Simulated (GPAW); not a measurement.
Computed results, one entry a study.

```
Nb2NS2 MXene monolayer: work function by functional and basis
1.0
     3.28045    0.00000    0.00000
    -1.64022    2.84095    0.00000
     0.00000    0.00000   19.51150
S Nb N
2 2 1
Direct
  0.33333 0.66667 0.35876
  0.66667 0.33333 0.64124
  0.66667 0.33333 0.44133
  0.33333 0.66667 0.55866
  0.00000 0.00000 0.50000
# method: GPAW, PAW setups; slab in vacuum (and 2 further levels or steps)
# program: GPAW 26.7.0
# settings of one run: mode pw, cutoff 500 eV, PBE, k mesh (12, 12), fermi-dirac smearing, smearing width 0.05 eV, nbands 160, dipole on, probe 4.8 Å, vac 7 Å
# cost: 9 runs, 22 min in all on 1 thread of Intel Xeon Platinum 8488C (Sapphire Rapids), shared host (the runs of this entry)
# notes: The cell holds an odd number of electrons, so without spin polarisation it must come out metallic and without a moment, whatever its true state. The layer’s cell and atoms come from the relaxation; spin-orbit coupling and temperature are left out.
# work function, upper and lower face: 5.412 and 5.405 eV
# dipole along the normal: -3.0e-4 e Å
```

[Logs are printed without paths, hosts, clocks, repeated set-up lines and the standing remarks that a program may print on its own settings, such as how far it seeks lower states.]

[Hosts, paths, dates, database ids (printed as entryN), source tags and the programs' standing remarks are cut or masked in the printed files.]
